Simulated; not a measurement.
# Ionisation potential and electron affinity of PtS2/PtS2 (1T bilayer)

Aim: where the band edges of PtS2/PtS2 (1T bilayer) lie below the vacuum, level by level.

Main program and level: unnamed code; density functionals and G0W0, plane waves, PAW, Coulomb interaction cut off across the vacuum.

## (1) The structure

The cell holds 6 atoms: 2 Pt and 4 S. Cell: a = 3.548 Å, b = 3.548 Å, c = 38.400 Å, α = 90.0°, β = 90.0°, γ = 120.0°. Regions: layer 1 (PtS2), 3 atoms (1 Pt and 2 S); layer 2 (PtS2), 3 atoms (1 Pt and 2 S). Vacuum lies along c.

The structure was relaxed with PBE-D3(BJ). In the band run's own cell and settings the largest force is 0.10 eV/Å. The runs that relaxed it are not among those shown. Spin-orbit coupling is left out unless a step names it. The Coulomb interaction is cut off across the vacuum.

## (2) PBE, 6×6×1 mesh

The cheap functional maps the bands first; the places of the edges decide which points the dearer methods must see.

This step: DFT, PBE, plane waves, PAW; PAW set soft_1.

Contents of input.yaml:

```yaml
crystal:
  lattice:
    - [3.5482056439, 0.0, 0.0]
    - [-1.774102822, 3.0728362255, 0.0]
    - [0.0, 0.0, 38.4]
  atoms:
    - { symbol: Pt, position: [0.0, 0.0, 0.4332289893] }
    - { symbol: S, position: [0.3333333333, 0.6666666667, 0.4652881175] }
    - { symbol: S, position: [0.6666666667, 0.3333333333, 0.400925921] }
    - { symbol: Pt, position: [0.6666666667, 0.3333333333, 0.5667291691] }
    - { symbol: S, position: [0.3333333333, 0.6666666667, 0.599074079] }
    - { symbol: S, position: [0.0, 0.0, 0.5348263954] }
  periodic: [true, true, false]
kpoints:
  mp_grid: { grid: [6, 6, 1] }
  band_path:
    path:
      - [0, 0, 0]
      - [0.5, 0, 0]
      - [0.3333333333333, 0.3333333333333, 0]
      - [0, 0, 0]
    npoints: 10
hamiltonian:
  xc: pbe
  pseudopotentials: { kind: paw, paw: { folder: soft_1 } }
scf:
  occupations: { method: fermi_dirac, width: 0.02 }
  n_extra_bands: 6
output:
  eigenvalues: true
  forces: true
  stress: true
  write_density: true
  write_potential: true
  elf: true
  volumetric_format: npy
```

The run is started by

```console
dft run input.yaml --threads 4 --pin off --max-ram 17510MiB --backend cpu --events-out ev --progress --plain --runs-dir out
```

Numbers of over 12 decimals in the logs are rounded to 6 here.

The log of the run:

```text
scf.n_extra_bands = 6 over 30 filled bands (N_el = 60.0): the run solves 36 bands
Engine: dft, aarch64-unknown-linux-gnu
Pseudopotentials: kind: paw
Pseudopotential: Pt, paw, valence charge 18, recommended cutoff 420 eV (normal), soft_1/Pt.paw
Pseudopotential: S, paw, valence charge 6, recommended cutoff 420 eV (normal), soft_1/S.paw
Functional definition: PBE
  parameter kappa = 0.804
  parameter beta = 0.066725
  exchange = pbe_x(kappa = kappa, mu = beta*pi^2/3)
  correlation = pbe_c(beta = beta)
Crystal: 6 atoms, lattice volume = 418.677 Å³
Basis set: ecut = 420 eV, 8067 PW (Γ), exchange–correlation on 48×48×540 points (8 copies of the dense FFT grid, shifted against one another)
Bands: 36, of which v1, the nominal top of the filled ones, is band 30 counted from 1 (29 counted from 0)
Symmetry: 6 space group operations
Space group: P3m1 (ITA 156), of the structure as read, at distance tolerance 7.5e-5 Å
k-points: 7 of 36 (time reversal used)
Non-local potential: Pt, projectors of the file, l = 0: 3, l = 1: 2, l = 2: 2, l = 3: 1
Non-local potential: S, projectors of the file, l = 0: 2, l = 1: 2, l = 2: 1
PAW form: soft (Blöchl's): semilocal exchange-correlation on the pseudo side does not see the compensation charge
PAW one-centre angular grid: Pt, 590 points (default); XC on 64 Gauss nodes
PAW one-centre angular grid: S, 110 points (default); XC on 64 Gauss nodes
Initial density: superposition of atomic densities (neutral atoms: chi_scale 0, normalization atom)
Initial wavefunctions: pseudopotential atomic-orbital guess
Functional: x = pbe(κ = 0.804, μ = 0.219515), c = pbe(β = 0.066725)
SCF iter   1: F=—  HF=-28662.434955 eV  |F-HF|=—  |Δ(HF+E_count)|=         —  Δρ=5.23e-2  dr2=1.40e1  ethr=3.10e-3  ⟨swp⟩=18.4  Hψ=2101  notcnv=0
preconditioner: auto → Resta (q_TF=auto, 1.974 Å⁻¹)  ε∞=3.0  [insulator: Δε(μ)=1.590 eV  Ē_g=8.525 eV  σ=0.020 eV  W_gap=1.00  n_scr=24 (ndim 8)  ℏωp=12.0 eV  f_vac=0.709  D(μ)=0.00/eV (n_scr^D=0)  ε∞_Penn≈3.0  vacuum switching on, ρ_ref=5.3e-3 e/Å³]
SCF iter   2: F=—  HF=-28660.739992 eV  |F-HF|=—  |Δ(HF+E_count)|=    1.69e0  Δρ=2.66e-2  dr2=4.95e0  ethr=3.10e-3  ⟨swp⟩=4.6  Hψ=831  notcnv=0  defer=14
SCF iter   3: F=—  HF=-28659.804109 eV  |F-HF|=—  |Δ(HF+E_count)|=   9.36e-1  Δρ=1.09e-2  dr2=1.80e-1  ethr=3.10e-3  ⟨swp⟩=4.3  Hψ=627  notcnv=0  defer=13
SCF iter   4: F=—  HF=-28659.867590 eV  |F-HF|=—  |Δ(HF+E_count)|=   6.35e-2  Δρ=4.62e-3  dr2=8.47e-1  ethr=3.00e-4  ⟨swp⟩=4.6  Hψ=667  notcnv=0  defer=14
SCF iter   5: F=—  HF=-28659.801809 eV  |F-HF|=—  |Δ(HF+E_count)|=   6.58e-2  Δρ=1.48e-3  dr2=1.34e-2  ethr=3.00e-4  ⟨swp⟩=4.0  Hψ=462  notcnv=0  defer=14
SCF iter   6: F=—  HF=-28659.801898 eV  |F-HF|=—  |Δ(HF+E_count)|=   8.83e-5  Δρ=6.53e-4  dr2=1.21e-2  ethr=2.23e-5  ⟨swp⟩=3.6  Hψ=622  notcnv=0  defer=14
SCF iter   7: F=—  HF=-28659.800934 eV  |F-HF|=—  |Δ(HF+E_count)|=   9.64e-4  Δρ=2.63e-4  dr2=6.01e-4  ethr=2.01e-5  ⟨swp⟩=2.3  Hψ=317  notcnv=0  defer=14
SCF iter   8: F=—  HF=-28659.801081 eV  |F-HF|=—  |Δ(HF+E_count)|=   1.48e-4  Δρ=1.67e-4  dr2=2.20e-4  ethr=1.00e-6  ⟨swp⟩=3.1  Hψ=538  notcnv=0  defer=14
SCF iter   9: F=—  HF=-28659.801063 eV  |F-HF|=—  |Δ(HF+E_count)|=   1.86e-5  Δρ=5.49e-5  dr2=2.97e-5  ethr=3.66e-7  ⟨swp⟩=2.4  Hψ=403  notcnv=0  defer=14
SCF iter  10: F=—  HF=-28659.801076 eV  |F-HF|=—  |Δ(HF+E_count)|=   1.33e-5  Δρ=2.00e-5  dr2=3.53e-6  ethr=4.95e-8  ⟨swp⟩=3.3  Hψ=530  notcnv=0  defer=14
SCF iter  11: F=—  HF=-28659.801077 eV  |F-HF|=—  |Δ(HF+E_count)|=   1.46e-6  Δρ=5.92e-6  dr2=1.77e-7  ethr=5.88e-9  ⟨swp⟩=3.4  Hψ=540  notcnv=0  defer=14
SCF iter  12: F=-28659.801078 eV  HF=-28659.801078 eV  |F-HF|=2.60e-8  |Δ(HF+E_count)|=   2.78e-7  Δρ=1.37e-6  dr2=9.78e-9  ethr=1.67e-10  ⟨swp⟩=30.3  Hψ=3082  notcnv=0
SCF 1 converged in 12 iterations: F = -28659.801078 eV  dr2 = 9.78e-9
[...]
NSCF: frozen V_eff on 31 k-points
SCF converged after 12 iterations
Free energy (F): -28659.801078 eV
Harris-Foulkes:  -28659.801078 eV  (|F-HF|=2.60e-8)
Internal energy: -28659.801078 eV  (E = F + TS)
E sigma→0 (E₀):  -28659.801078 eV
Fermi energy:    -5.137719 eV
--- Per-component energies (eV) ---
  E_band       = -1617.598440
  E_kinetic    = 1611.631656
  E_local      = -199009.076163  (includes V_loc(G=0)·N_el)
  E_nonlocal   = 543.838589
  E_hartree    = 98390.477627
  E_xc         = -819.079696
  E_vxc        = -872.076684  (∫ρ·V_xc dr)
  E_paw        = -21400.840940  (= ΣΔE_a)
  E_vpaw       = -672.879138  (= ΣTr[D̂ρ^β])
  E_aug_tail   = 0.002225  (compensation charges beyond the density's cutoff)
  E_ewald      = 92023.245623
  E_smearing   = -0.000000  (= −TS)
  E_closure    = -0.000000  (closes the sum)
  Σ components = -28659.801078   (vs F -28659.801078, Δ=0.00e0)
--- Forces (eV/Å), atoms counted from 1 ---
  atom   1  Pt     0.00000000     0.00000000    -0.09653958
  atom   2  S     -0.00000000     0.00000000    -0.05088202
  atom   3  S      0.00000000     0.00000000    -0.09638810
  atom   4  Pt    -0.00000000    -0.00000000     0.10352184
  atom   5  S     -0.00000000    -0.00000000     0.09458995
  atom   6  S     -0.00000000    -0.00000000     0.04569516
  max |Σ_I F_I| component: 2.75e-6 eV/Å
--- 2D stress c σ (N/m, compression-positive) ---
        3.147598      -0.000000       0.000000
       -0.000000       3.147598       0.000000
        0.000000       0.000000       0.000000
  P = ½ c Tr σ = 3.1476 N/m
--- Band table (eV; the first three rows and the last of 7) ---
  k-point 0: bands = [... 26 lower, -6.7406, -6.5629, -6.5629, -6.1023, -3.2641, -3.2641, -3.0308, -3.0308, ... 2 higher]
  k-point 1: bands = [... 26 lower, -6.5917, -6.4866, -6.4267, -5.8025, -4.3265, -4.1124, -3.6299, -3.3362, ... 2 higher]
  k-point 2: bands = [... 26 lower, -7.3162, -7.1248, -6.9986, -6.5924, -4.4031, -3.7953, -3.7032, -3.3435, ... 2 higher]
  k-point 6: bands = [... 26 lower, -7.2650, -7.1302, -6.9684, -6.9553, -4.4823, -4.2774, -4.1624, -3.7953, ... 2 higher]
```

Elapsed: 8.1 s, on 4 threads of Arm Neoverse V2, shared host; peak memory 0.79 GiB.

Reading the cycles: dr2 is the Hartree energy of the density residual (eV), the measure of convergence; HF is the Harris–Foulkes estimate of the energy, which meets the free energy F at convergence.

Numbers from this step:

```yaml
filled_bands: 30
gap: 1.036 eV
valence_top_at: k = (0.067, 0.067, 0.000)
conduction_bottom_at: k = (0.250, 0.000, 0.000)
least_direct_gap: 1.395 eV
cell_height: 38.4 Å
thickness_between_outer_atoms: 7.609 Å
ionisation_potential_top_face: 5.812 eV
electron_affinity_top_face: 4.776 eV
```

The gap is indirect, with the least direct gap 0.36 eV higher.

Table of planar mean of the electrostatic potential energy by height above the sheet's middle:

```
height above the sheet's middle (Å)  planar mean of the electrostatic potential energy (eV)
                              -10.5                                                 -0.0595
                              -10.0                                                 -0.0595
                               -9.5                                                 -0.0595
                               -9.0                                                 -0.0595
                               -8.5                                                 -0.0595
                               -8.0                                                 -0.0597
                               -7.5                                                 -0.0601
                               -7.0                                                 -0.0622
                               -6.5                                                 -0.0714
                               -6.0                                                  -0.111
                               -5.5                                                  -0.289
                               -5.0                                                   -1.11
                               -4.5                                                   -5.09
                               -4.0                                                   -11.5
                               -3.5                                                   -13.7
                               -3.0                                                   -17.3
                               -2.5                                                   -19.6
                               -2.0                                                   -16.4
                               -1.5                                                   -13.3
                               -1.0                                                   -10.5
                               -0.5                                                   -3.51
                                0.0                                                   -1.35
                                0.5                                                   -3.39
                                1.0                                                   -10.3
                                1.5                                                   -13.2
                                2.0                                                   -16.4
                                2.5                                                   -19.5
                                3.0                                                   -17.1
                                3.5                                                   -13.6
                                4.0                                                   -11.4
                                4.5                                                   -4.97
                                5.0                                                  -0.989
                                5.5                                                  -0.170
                                6.0                                                 0.00839
                                6.5                                                  0.0476
                                7.0                                                  0.0567
                                7.5                                                  0.0588
                                8.0                                                  0.0593
                                8.5                                                  0.0594
                                9.0                                                  0.0595
                                9.5                                                  0.0595
                               10.0                                                  0.0595
                               10.5                                                  0.0595
```

## (3) HSE06, 6×6×1 mesh

HSE06 mixes in a quarter of exact exchange at short range. Exchange couples all pairs of k points, which makes a full band path dear, so levels are read on the mesh and at chosen points.

This step: DFT, HSE06, plane waves, PAW; PAW set soft_1.

Edit input.yaml of step 2 so:

```diff
@@ -17,12 +17,14 @@
     path:
-      - [0, 0, 0]
-      - [0.5, 0, 0]
-      - [0.3333333333333, 0.3333333333333, 0]
-      - [0, 0, 0]
-    npoints: 10
+      - [0.0, 0.0, 0.0]
+      - [0.5, 0.0, 0.0]
+      - [0.3333333333, 0.3333333333, 0.0]
+      - [0.0666666667, 0.0666666667, 0.0]
+      - [0.25, 0.0, 0.0]
+      - [0.2, 0.0, 0.0]
+    npoints: 1
 hamiltonian:
-  xc: pbe
+  xc: hse06
   pseudopotentials: { kind: paw, paw: { folder: soft_1 } }
 scf:
-  occupations: { method: fermi_dirac, width: 0.02 }
+  occupations: { method: fixed }
   n_extra_bands: 6
@@ -30,4 +32,2 @@
   eigenvalues: true
-  forces: true
-  stress: true
   write_density: true
```

The log of the run:

```text
[...]
davidson cushion auto → on  (no smearing: the cushion is to keep the highest requested band from converging to the state above it; pin scf.eigensolver.cushion to override)
Crystal: 6 atoms, lattice volume = 418.677 Å³
Basis set: ecut = 420 eV, 8067 PW (Γ)
Bands: 36, of which v1, the nominal top of the filled ones, is band 30 counted from 1 (29 counted from 0)
Symmetry: 6 space group operations
[...]
k-points: 7 of 36 (time reversal used)
[...]
iter 1 solved again at ethr=2.47e-2 eV; its pass at ethr=1.00e-1 eV (dr2=1.48e1 eV) is discarded
[...]
SCF iter  10: F=-28659.807734 eV  HF=-28659.807761 eV  |F-HF|=2.75e-5  |Δ(HF+E_count)|=   6.41e-5  Δρ=9.98e-5  dr2=4.25e-5  ethr=7.94e-7  ⟨swp⟩=3.0  Hψ=572  notcnv=0  defer=1
SCF 1 stopped early in 10 iterations: F = -28659.807734 eV  dr2 = 4.25e-5
[...]
hybrid SCF converged: 2 outer / 13 inner (+10 warm-up), last move |dexx| = 3.97e-6 eV, tail = 1.52e-7 eV
Stability not checked: this state was not tested for a lower state beside it, because the functional holds exact exchange (a hybrid, or Hartree-Fock), whose exchange loop this test does not read (fock_operator; see scf.lower_state_search)
Free energy (F): -28666.177127 eV
Frozen-core exchange: fock
[...]
Internal energy: -28666.177127 eV  (E = F + TS)
E sigma→0 (E₀):  -28666.177127 eV
Fermi energy:    -6.383117 eV
[...]
--- Band table (eV; the first three rows and the last of 7) ---
  k-point 0: bands = [... 26 lower, -7.2924, -7.0972, -7.0972, -6.6106, -3.0238, -3.0238, -2.7614, -2.7614, ... 2 higher]
  k-point 1: bands = [... 26 lower, -7.3147, -7.1438, -7.1172, -6.3831, -4.1757, -3.9403, -3.3879, -3.0601, ... 2 higher]
  k-point 2: bands = [... 26 lower, -8.1440, -7.9210, -7.7441, -7.3267, -4.2217, -3.5730, -3.4519, -3.0456, ... 2 higher]
  k-point 6: bands = [... 26 lower, -8.2996, -8.1418, -7.9353, -7.9280, -4.2749, -4.0536, -3.9199, -3.5244, ... 2 higher]
  the weakly bound empty levels are not read free of the cell's end (exact_exchange)
```

Run time: 2.5 min. Hardware: 4 threads; peak memory 6 GiB.

Numbers from this step:

| Property | Result |
| --- | --- |
| gap | 1.741 eV |
| valence top at | k = (0.067, 0.067, 0.000) |
| conduction bottom at | k = (0.250, 0.000, 0.000) |
| least direct gap | 2.141 eV |
| cell height | 38.4 Å |
| thickness between outer atoms | 7.609 Å |
| ionisation potential (top face) | 6.372 eV |
| electron affinity (top face) | 4.631 eV |
| exact-exchange fraction | 0.25 |

The gap stands +0.71 eV against PBE.

(Continued in part 2 of 2.)

[Paths, hosts, dates, memory and timing lines, banners, echoed tables and standing remarks are left out of the program output.]

[Logs are printed without paths, hosts, clocks, repeated set-up lines and the standing remarks that a program may print on its own settings, such as how far it seeks lower states.]

[Runs of the session that timed out or met a known fault of the program may be left out.]

[Cells called generated may have been cut or substituted from an entry of the Crystallography Open Database or the Materials Project.]

[Hosts, paths, dates, database ids (printed as entryN), source tags and the programs' standing remarks are cut or masked in the printed files.]
